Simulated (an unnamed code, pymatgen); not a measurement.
# LiCu₂SnAs₂: how the pattern answers strain component xz (engineering shear)

Space group P-3m1 (no. 164), a = 4.0858 Å, c = 6.9321 Å.

```csv
site,atom,x,y,z
1a,Sn,0,0,0
2d,As,2/3,1/3,0.2655
2d,Cu,2/3,1/3,0.6290
1b,Li,0,0,1/2
```

The structure is made up (other elements in a known structure type) and was relaxed with DFT (PBEsol) in that symmetry; it need not be stable.

The pattern is calculated, not measured: kinematic powder X-ray diffraction, neutral independent atoms without anomalous dispersion, Lorentz-polarisation factor of an unpolarised beam without monochromator (pymatgen; no thermal factor). The library's third form-factor coefficient of Sn was corrected from 2.118 to 2.78. In this Laue class inequivalent planes fall at the same angle; a line is named by one strong member, which may differ between radiations.

Radiation: Cu Kα (mean) X-rays, λ = 1.54184 Å; lines of intensity 0.1 or more. The frame has x along a, y in the ab plane and z along c*. The series: strain component xz (engineering shear), fractional coordinates held.

Lines within 0.002° are merged and each list is scaled to its strongest, cut at its first lines and, in the strained lists, at 1. Unstrained pattern:

```
2θ (°)   d (Å)      I  hkl
25.168  3.5384    1.2  100
25.702  3.4660    0.9  002
28.318  3.1516  100.0  101
36.281  2.4761   84.3  102
38.979  2.3107   15.9  003
44.341  2.0429   82.1  110
46.965  1.9347   35.1  013
51.665  1.7692    0.1  200
51.957  1.7600    0.7  112
52.826  1.7330    1.6  004
53.450  1.7143   16.4  021
58.579  1.5758   20.1  022
59.383  1.5564    6.1  104
60.490  1.5305   24.9  113
66.569  1.4047   11.8  203
67.566  1.3864    0.7  005
71.372  1.3216    4.2  114
71.898  1.3132   13.3  211
73.341  1.2909   11.5  105
```

Strain +0.003: cell a = 4.0858 Å, b = 4.0858 Å, c = 6.9321 Å, α = 90.09°, β = 89.83°, γ = 120.00°; space group P-1.

| 2θ (°) | I | hkl |
| --- | --- | --- |
| 25.168 | 1.4 | 010, 100, 1 -1 0 |
| 25.703 | 1.1 | 002 |
| 28.288 | 40.7 | 101, 1 -1 1 |
| 28.318 | 40.6 | 011, 0 1 -1 |
| 28.348 | 40.5 | 1 0 -1, 1 -1 -1 |
| 36.232 | 34.3 | 102, 1 -1 2 |
| 36.281 | 34.2 | 012, 0 1 -2 |
| 36.330 | 34.1 | 1 0 -2, 1 -1 -2 |
| 38.979 | 19.4 | 003 |
| 44.341 | 100.0 | 110, 1 -2 0, 2 -1 0 |
| 46.906 | 14.3 | 103, 1 -1 3 |
| 46.965 | 14.2 | 013, 0 1 -3 |
| 47.024 | 14.2 | 1 -1 -3, 1 0 -3 |
| 52.827 | 2.0 | 004 |
| 53.414 | 6.7 | 201, 2 -2 1 |
| 53.450 | 6.7 | 021, 0 2 -1 |
| 53.486 | 6.7 | 2 0 -1, 2 -2 -1 |
| 58.512 | 8.2 | 202, 2 -2 2 |
| 58.579 | 8.2 | 022, 0 2 -2 |
| 58.647 | 8.1 | 2 0 -2, 2 -2 -2 |
| 59.316 | 2.5 | 104, 1 -1 4 |
| 59.383 | 2.5 | 014, 0 1 -4 |
| 59.450 | 2.5 | 1 -1 -4, 1 0 -4 |
| 60.391 | 5.1 | 2 -1 3 |
| 60.440 | 10.1 | 113, 1 -2 3 |
| 60.540 | 10.1 | 1 -2 -3, 1 1 -3 |

Strain +0.015: cell a = 4.0859 Å, b = 4.0858 Å, c = 6.9323 Å, α = 90.43°, β = 89.14°, γ = 120.00°; space group P-1.

```tsv
2θ (°)	I	hkl
25.170	1.4	100, 1 -1 0
25.705	1.6	002
28.167	61.7	101, 1 -1 1
28.318	60.9	011
28.472	60.1	1 0 -1, 1 -1 -1
36.039	52.3	102, 1 -1 2
36.283	51.3	012
36.527	50.4	1 0 -2, 1 -1 -2
38.982	29.0	003
44.342	100.0	110, 1 -2 0
44.345	50.0	2 -1 0
46.672	21.8	103
46.968	21.4	013
47.264	21.0	1 0 -3, 1 -1 -3
52.831	3.0	004
53.274	10.1	201, 2 -2 1
53.450	10.0	021
53.633	9.9	2 0 -1, 2 -2 -1
58.245	12.5	202, 2 -2 2
58.581	12.3	0 2 -2, 022
58.921	12.0	2 0 -2, 2 -2 -2
59.052	3.8	104, 1 -1 4
59.387	3.7	0 1 -4, 014
59.723	3.7	1 0 -4, 1 -1 -4
59.997	7.8	2 -1 3
60.244	15.3	113, 1 -2 3
```

At strain +0.015, 101 at 28.318° splits into 28.167° (101+1 -1 1), 28.318° (011) and 28.472° (1 0 -1+1 -1 -1); 102 at 36.281° splits into 36.039° (102+1 -1 2), 36.283° (012) and 36.527° (1 0 -2+1 -1 -2); 110 at 44.341° hardly moves; 013 at 46.965° splits into 46.672° (103), 46.968° (013) and 47.264° (1 0 -3+1 -1 -3). The symmetry falls from P-3m1 to P-1. A line shifts by Δ(2θ) = −2 tan θ Δd/d, more at high angle for equal Δd/d.

**Question.** Another member of the series gives these lines. What strain (same component and sign)?

```
2θ (°)      I
25.168    1.4
25.703    1.1
28.237   40.9
28.318   40.6
28.399   40.3
36.152   34.6
36.282   34.2
36.412   33.9
38.980   19.4
44.341  100.0
46.808   14.4
46.966   14.2
47.124   14.1
52.828    2.0
53.355    6.7
53.450    6.7
53.547    6.6
58.400    8.2
```

The line 2 -2 2 stands at 58.512° for +0.003 and 58.245° for +0.015. Here it is at 58.400°, which interpolates to +0.0080. Strain +0.008; cell a = 4.0858 Å, b = 4.0858 Å, c = 6.9321 Å, α = 90.23°, β = 89.54°, γ = 120.00°.

Measured cost of this study's runs, whether or not they are used above (LiCu2SnAs2), all on 4 threads of AMD EPYC 7B13 (Zen 3), shared host:

| program | run | level | atoms | k-mesh | cutoff | runs | wall time |
| --- | --- | --- | --- | --- | --- | --- | --- |
| pymatgen | X-ray powder pattern | – | – | – | – | 4 | 1.3 to 1.4 s each |
| unnamed code | cell relaxation | PBEsol, spin-polarised | 6 | 8×8×4 | 420 eV | 1 | 41 s |

[Logs are printed without paths, hosts, clocks, repeated set-up lines and the standing remarks that a program may print on its own settings, such as how far it seeks lower states.]

[A formula made up here can match a known compound.]
